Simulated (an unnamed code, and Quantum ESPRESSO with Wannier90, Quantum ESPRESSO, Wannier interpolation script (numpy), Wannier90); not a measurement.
# Do two codes agree on the Hall response of 1T MoFI monolayer?

The same cell of 1T MoFI monolayer goes through two programs. Which numbers are robust?

Calculated with the unnamed code, and Quantum ESPRESSO with Wannier90; PBE with U = 1 eV on Mo, plane waves, spinors with spin–orbit coupling; Wannier interpolation.

## (1) Set-up

The cell holds 3 atoms: 1 Mo, 1 F and 1 I. Cell: a = 3.457 Å, b = 3.457 Å, c = 15.960 Å, α = 90.0°, β = 90.0°, γ = 120.0°. own sheet built from covalent radii, 13 A of vacuum; start for a relaxation. Vacuum lies along c.

 

## (2) Coarse relaxation

The built sheet is only a guess, so atoms and in-plane cell are relaxed first, cheaply: no spin–orbit coupling and a coarse mesh. The height of the cell is held.

Contents of input.yaml:

```yaml
crystal:
  lattice:
    - [3.45744, 0.0, 0.0]
    - [-1.72872, 2.994231, 0.0]
    - [0.0, 0.0, 15.96]
  atoms:
    - { symbol: Mo, position: [0.0, 0.0, 0.52442824], spin: 2.0 }
    - { symbol: F, position: [0.33333333, 0.66666667, 0.58047004] }
    - { symbol: I, position: [0.66666667, 0.33333333, 0.39510172] }
magnetization:
  spin_polarized: true
kpoints:
  mp_grid: { grid: [6, 6, 1] }
scf:
  occupations: { method: fermi_dirac, width: 0.05 }
  max_iter: 100
hamiltonian:
  xc: pbe
  hubbard: { sites: [{ species: Mo, l: d, u_eff: 1.0 }] }
relax:
  adjacent_minimum: "off"
  f_tol: 0.05
  max_steps: 40
  cell: { fix: [c, alpha, beta] }
```

Run with:

```sh
dft run input.yaml --threads 4 --pin off --max-ram 10240MiB --backend cpu --events-out ev --progress --plain --runs-dir out
```

Numbers of over 12 decimals in the logs are rounded to 6 here.

The program printed:

```text
Mo: projections on atomic orbitals take those of the free atom [Ar 3d10] 4s2 4p6 4d5 5s1, of charge +0.00 (hamiltonian.pseudopotentials.projection_atoms); the dataset's partial waves leave at most 6.0e-6 of an orbital's norm unspanned inside its sphere
[...]
cell:  # Å, volume = 186.2032 Å³
    - [3.670386, 0.0, 0]
    - [-1.835193, 3.178648, 0]
    - [0, 0, 15.96]
  atoms:
    - { symbol: Mo, position: [-9.996249388690312e-19, -1.999249877738063e-18, 0.514293] }
    - { symbol: F, position: [0.333333, 0.666667, 0.578603] }
    - { symbol: I, position: [0.666667, 0.333333, 0.407104] }
[key lines of the parts left out:]
SCF converged after 9 iterations
Magnetization: 2.0033 μB (20.0017 up, 17.9983 down)
Free energy (F): -13274.635302 eV
Fermi energy:    1.570404 eV
P = ⅓ Tr σ = 0.0115 GPa (0.115 kbar)
```

Run time: 22 s. Hardware: 4 threads of Arm Neoverse V2, shared host; peak memory 0.41 GiB; 79 s of CPU time.

Relaxation path:

| step | energy less that of the first step (eV) | largest force component (eV/Å) | pressure (GPa) | volume (Å³) |
| --- | --- | --- | --- | --- |
| 1 | 0.0000 | 2.0766 | 1.23 | 165.22 |
| 2 | -0.2362 | 0.4524 | 1.55 | 169.49 |
| 3 | -0.2684 | 0.3218 | -0.52 | 176.17 |
| 4 | -0.2790 | 0.0695 | -0.04 | 177.01 |
| 5 | -0.2801 | 0.0161 | 0.06 | 179.21 |
| 6 | -0.2798 | 0.0079 | 0.00 | 180.42 |
| 7* | -0.2936 | 0.0085 | 0.13 | 180.42 |
| 8 | -0.2946 | 0.0060 | 0.04 | 184.41 |
| 9 | -0.2928 | 0.0123 | -0.02 | 187.82 |
| 10 | -0.2941 | 0.0016 | 0.00 | 186.20 |
| 11* | -0.2974 | 0.0016 | 0.01 | 186.20 |

Relaxation steps marked * repeat the geometry before them on a plane-wave basis chosen anew for their cell, so energy and pressure can jump there.

The run keeps the 6 symmetry operations that it works with, so distortions that break them were not tested.

| cell as run | before | after | change |
| --- | --- | --- | --- |
| a (Å) | 3.457 | 3.670 | +6.2 % |
| b (Å) | 3.457 | 3.670 | +6.2 % |

The atoms that moved most (Å, along periodic axes as changes of fractional coordinates times the final cell, across vacuum about the mean position):

| atom | dx | dy | dz | length |
| --- | --- | --- | --- | --- |
| I3 | 0.000 | 0.000 | 0.192 | 0.192 |
| Mo1 | 0.000 | 0.000 | -0.162 | 0.162 |
| F2 | 0.000 | 0.000 | -0.030 | 0.030 |

The relaxed structure:

```xyz
3
Lattice="3.6704 0.0000 0.0000 -1.8352 3.1786 0.0000 0.0000 0.0000 15.9600" Properties=species:S:1:pos:R:3
Mo    0.0000    0.0000    8.2081
F     0.0000    2.1191    9.2345
I     1.8352    1.0595    6.4974
```

## (3) Relaxation

A finer mesh and a tighter force limit carry the relaxation on; a new start also renews the basis for the changed cell.

input.yaml, the sections that differ from step 2:

```yaml
crystal:
  lattice:
    - [3.6703864282, 0.0, 0.0]
    - [-1.8351932141, 3.1786478885, 0.0]
    - [0.0, 0.0, 15.96]
  atoms:
    - { symbol: Mo, position: [0.0, 0.0, 0.5142930823], spin: 2.0 }
    - { symbol: F, position: [0.3333333333, 0.6666666667, 0.5786032893] }
    - { symbol: I, position: [0.6666666667, 0.3333333333, 0.4071036284] }
kpoints:
  mp_grid: { grid: [8, 8, 1] }
relax:
  adjacent_minimum: "off"
  f_tol: 0.01
  max_steps: 60
  cell: { fix: [c, alpha, beta] }
# magnetization, scf, hamiltonian: as in step 2
```

The program printed:

```text
[...]
Crystal: 3 atoms, lattice volume = 186.203 Å³
Basis set: ecut = 420 eV, 3665 PW (Γ), exchange–correlation on 50×50×216 points (8 copies of the dense FFT grid, shifted against one another)
Bands: 24, of which v1, the nominal top of the filled ones, is band 19 counted from 1 (18 counted from 0)
Symmetry: 6 space group operations
[...]
Occupation matrices written to <dir>
--- Relaxed structure (4 steps of the walk, 4 accepted, 1 SCFs on fresh bases) ---
[...]
cell:  # Å, volume = 187.8287 Å³
    - [3.686373, 0.0, 0]
    - [-1.843186, 3.192492, 0]
    - [0, 0, 15.96]
  atoms:
    - { symbol: Mo, position: [0, 0, 0.514181] }
    - { symbol: F, position: [0.333333, 0.666667, 0.577890] }
    - { symbol: I, position: [0.666667, 0.333333, 0.407930] }
[key lines of the parts left out:]
SCF converged after 9 iterations
Magnetization: 2.0004 μB (20.0002 up, 17.9998 down)
Free energy (F): -13274.633228 eV
Fermi energy:    1.484308 eV
P = ⅓ Tr σ = 0.0043 GPa (0.043 kbar)
```

Run time: 15 s. Hardware: 4 threads; peak memory 0.48 GiB.

Step by step:

| step | energy less that of the first step (eV) | largest force component (eV/Å) | pressure (GPa) | volume (Å³) |
| --- | --- | --- | --- | --- |
| 1 | 0.0000 | 0.0123 | 0.03 | 186.20 |
| 2 | 0.0000 | 0.0113 | 0.04 | 186.96 |
| 3 | 0.0006 | 0.0223 | -0.05 | 188.30 |
| 4 | 0.0003 | 0.0010 | 0.00 | 187.83 |
| 5* | -0.0005 | 0.0010 | 0.00 | 187.83 |

Relaxation steps marked * repeat the geometry before them on a plane-wave basis chosen anew for their cell, so energy and pressure can jump there.

The run keeps the 6 symmetry operations that it works with, so distortions that break them were not tested.

| cell as run | before | after | change |
| --- | --- | --- | --- |
| a (Å) | 3.670 | 3.686 | +0.4 % |
| b (Å) | 3.670 | 3.686 | +0.4 % |

The atoms that moved most (Å, along periodic axes as changes of fractional coordinates times the final cell, across vacuum about the mean position):

| atom | dx | dy | dz | length |
| --- | --- | --- | --- | --- |
| I3 | 0.000 | 0.000 | 0.013 | 0.013 |
| F2 | 0.000 | 0.000 | -0.011 | 0.011 |

Final coordinates:

```cif
data_structure
_symmetry_space_group_name_H-M 'P 1'
_symmetry_Int_Tables_number 1
_cell_length_a 3.6864
_cell_length_b 3.6864
_cell_length_c 15.9600
_cell_angle_alpha 90.000
_cell_angle_beta 90.000
_cell_angle_gamma 120.000
_cell_volume 187.83
loop_
_atom_site_label
_atom_site_type_symbol
_atom_site_fract_x
_atom_site_fract_y
_atom_site_fract_z
_atom_site_occupancy
Mo1 Mo 0.00000 0.00000 0.51418 1
F2 F 0.33333 0.66667 0.57789 1
I3 I 0.66667 0.33333 0.40793 1
```

The relaxations use PAW potentials, the runs below norm-conserving ones.

## (4) Self-consistent run, the unnamed code

Anomalous and spin Hall currents need spin–orbit coupling here, so the states are spinors from the start. The run fixes the density and the energy scale for the windows of the Wannier step. With the coupling on, the direction of the moments lowers the symmetry and decides which components may be finite. A path through the zone is solved too, as a test for the model.

Starting order: parallel moments, majority spin along (0.00, 0.00, 1.00).

Contents of input.yaml:

```yaml
crystal:
  lattice:
    - [3.6863725255, 0.0, 0.0]
    - [-1.8431862628, 3.1924922549, 0.0]
    - [0.0, 0.0, 15.96]
  atoms:
    - { symbol: Mo, position: [0.0, 0.0, 0.5141807497], spin: 2.0, spin_axis: [0.0, 0.0, 1.0] }
    - { symbol: F, position: [0.3333333333, 0.6666666667, 0.5778896507] }
    - { symbol: I, position: [0.6666666667, 0.3333333333, 0.4079295997] }
kpoints:
  mp_grid: { grid: [7, 7, 1] }
  band_path:
    path:
      - [0.0, 0.0, 0.0]
      - [0.5, 0.0, 0.0]
      - [0.3333333333, 0.3333333333, 0.0]
      - [0.0, 0.0, 0.0]
    npoints: 15
scf:
  occupations: { method: fermi_dirac, width: 0.05 }
  n_extra_bands: 10
  max_iter: 120
hamiltonian:
  xc: pbe
  pseudopotentials: { kind: nc_fr }
  hubbard: { sites: [{ species: Mo, l: d, u_eff: 1.0 }] }
magnetization:
  noncollinear: true
  spin_orbit: true
basis:
  ecutwfc: 910.0
output:
  write_bands: true
  eigenvalues: true
checkpoint:
  write: ck
```

The program printed:

```text
Warning: basis.ecutwfc = 910 eV is below the records' recommended 1142.878222 eV, and the density's cutoff is lower with it unless basis.ecutrho_ratio is high enough to keep the records' density cutoff: compare with a run at a higher cutoff
[...]
Crystal: 3 atoms, lattice volume = 187.829 Å³
Basis set: ecut = 910 eV, 11605 PW (Γ)
[...]
k-point 0: bands = [... 24 lower, -0.8473, -0.8200, -0.8108, 0.7867, 0.9299, 1.3367, 2.2738, 2.3028, ... 6 higher]
  k-point 1: bands = [... 24 lower, -0.9405, -0.5709, -0.4621, 0.7679, 1.1882, 1.5496, 1.8120, 2.3667, ... 6 higher]
  k-point 2: bands = [... 24 lower, -1.1632, -0.2514, -0.1147, 0.5695, 1.5122, 1.7669, 1.9314, 2.3109, ... 6 higher]
  k-point 11: bands = [... 24 lower, -0.7402, -0.4311, 0.2348, 1.1854, 1.3633, 1.7327, 2.0138, 2.2887, ... 6 higher]
Occupation matrices written to <dir>
[key lines of the parts left out:]
SCF converged after 26 iterations
Magnetization: |M| = 2.0135 μB,  M = (+0.0000, -0.0000, +2.0135) μB
Free energy (F): -2933.187258 eV
Fermi energy:    1.121177 eV
```

It took 91 s on 4 threads; peak memory 2.4 GiB.

This step gave:

| Property | Result |
| --- | --- |
| Fermi energy | 1.121 eV |
| magnetization | 2.014 μB |

The run ends ferromagnetic, in the typed pattern.

The cutoff lies under the one recommended for these potentials, to save time; total energies need not be converged at it.

## (5) Topological invariants

The run restarts from the converged density, follows the filled states over planes of the zone, and reads parities where the symmetry of the state allows it.

input.yaml, the sections that differ from step 4:

```yaml
kpoints:
  mp_grid: { grid: [7, 7, 1] }
checkpoint:
  read: ck
output:
  topological_invariants: true
# crystal, scf, hamiltonian, magnetization, basis: as in step 4
```

The program printed:

```text
[...]
Crystal: 3 atoms, lattice volume = 187.829 Å³
Basis set: ecut = 910 eV, 11605 PW (Γ)
Bands: 38, of which v1, the nominal top of the filled ones, is band 28 counted from 1 (27 counted from 0)
Symmetry: 3 space group operations + 3 with time reversal
[...]
k-points: 12 of 49 (time reversal used)
[...]
the run has no time-reversal symmetry; each plane has a Chern number C
  bands 28 and 29 are separated throughout the plane, as estimated from the states at the SCF's k-points
  smallest direct gap kept (no minimum is searched for): 0.0248 eV, known to 1.0e-3 eV, at k = (0.6681, 0.6681, 0.0000) in reciprocal vectors
  plane       C
  k3 = 0      1
[key lines of the parts left out:]
Converged-ψ floor refinement (derivative, response, wavefunction or occupation consumer): ⟨swp⟩=8.5  Hψ=2160  notcnv=0
SCF converged after 3 iterations
Magnetization: |M| = 2.0135 μB,  M = (+0.0000, -0.0000, +2.0135) μB
Free energy (F): -2933.187258 eV
Fermi energy:    1.121122 eV
```

The job ended after 76 s (4 threads; peak memory 3 GiB).

Planes of the zone:

| normal | place | result |
| --- | --- | --- |
| b3 | centre | Chern number 1 |

A finite Chern number means a quantised Hall conductance where the Fermi energy lies in the gap. But these bands overlap the next ones in energy by 0.26 eV, so the system conducts: the index belongs to the lowest 28 bands, and no quantised response follows.

## (6) Wannier functions

The dense sums are done on a tight-binding model made from this coarse mesh. The frozen window covers the Fermi energy, where the model has to be best; the outer window reaches high to give the trial orbitals states to project on.

Trial orbitals: Mo 5s, Mo 4d, F 2s, F 2p, I 5s and I 5p (28 spinor functions). The windows are counted from the Fermi energy of the run before: outer to 10.0 eV above it, frozen to 1.6 eV.

Edit input.yaml of step 5 so:

```diff
@@ -26,3 +26,14 @@
   read: ck
+  post_process_only: true
 output:
-  topological_invariants: true
+  wannier:
+    kmesh: [4, 4, 1]
+    projections:
+      - { species: Mo, l: s, shell: 5 }
+      - { species: Mo, l: d, shell: 4 }
+      - { species: F, l: s, shell: 2 }
+      - { species: F, l: p, shell: 2 }
+      - { species: I, l: s, shell: 5 }
+      - { species: I, l: p, shell: 5 }
+    seedname: w
+    disentanglement: { window: [-23.54, 11.12], frozen_window: [-23.54, 2.76] }
```

The program printed:

```text
[...]
davidson cushion auto → off  (block headroom 10 ≥ Hubbard manifold empty extent 5; pin scf.eigensolver.cushion to override)
Crystal: 3 atoms, lattice volume = 187.829 Å³
Basis set: ecut = 910 eV, 11605 PW (Γ)
Bands: 38, of which v1, the nominal top of the filled ones, is band 28 counted from 1 (27 counted from 0)
Symmetry: 3 space group operations + 3 with time reversal
[...]
--- Band table (eV; the first three rows and the last of 12) ---
  k-point 0: bands = [... 24 lower, -0.8473, -0.8200, -0.8108, 0.7867, 0.9299, 1.3367, 2.2738, 2.3028, ... 6 higher]
  k-point 1: bands = [... 24 lower, -0.9405, -0.5709, -0.4621, 0.7679, 1.1882, 1.5496, 1.8120, 2.3667, ... 6 higher]
  k-point 2: bands = [... 24 lower, -1.1632, -0.2514, -0.1147, 0.5695, 1.5122, 1.7669, 1.9314, 2.3109, ... 6 higher]
  k-point 11: bands = [... 24 lower, -0.7402, -0.4311, 0.2348, 1.1854, 1.3633, 1.7327, 2.0138, 2.2887, ... 6 higher]
[key lines of the parts left out:]
Magnetization: |M| = 2.0135 μB,  M = (+0.0000, -0.0000, +2.0135) μB
Free energy (F): -2933.187258 eV
Fermi energy:    1.121177 eV
```

Run time: 62 s. Hardware: 4 threads; peak memory 1.7 GiB; 4.1 min of CPU time.

The run warns that some states missed the solver's threshold; the test on the path below shows whether that reached the model.

The run wrote the overlaps, projections and energies for the next step.

[end of part 1 of 3]

[Logs and program files are shortened in this print: banners, set-up blocks, solver, clock and traceback lines can be left out without a mark of their own.]

[Logs are printed without paths, hosts, clocks, repeated set-up lines and the standing remarks that a program may print on its own settings, such as how far it seeks lower states.]

[Hosts, paths, dates, database ids (printed as entryN), source tags and the programs' standing remarks are cut or masked in the printed files.]

[Where a cell is said to come from a database of computed structures, the database is the Materials Project.]

[Lattice constants of own cells that a recipe calls measured were typed without a cited source.]

[This study's Quantum ESPRESSO runs used version 7.5.]
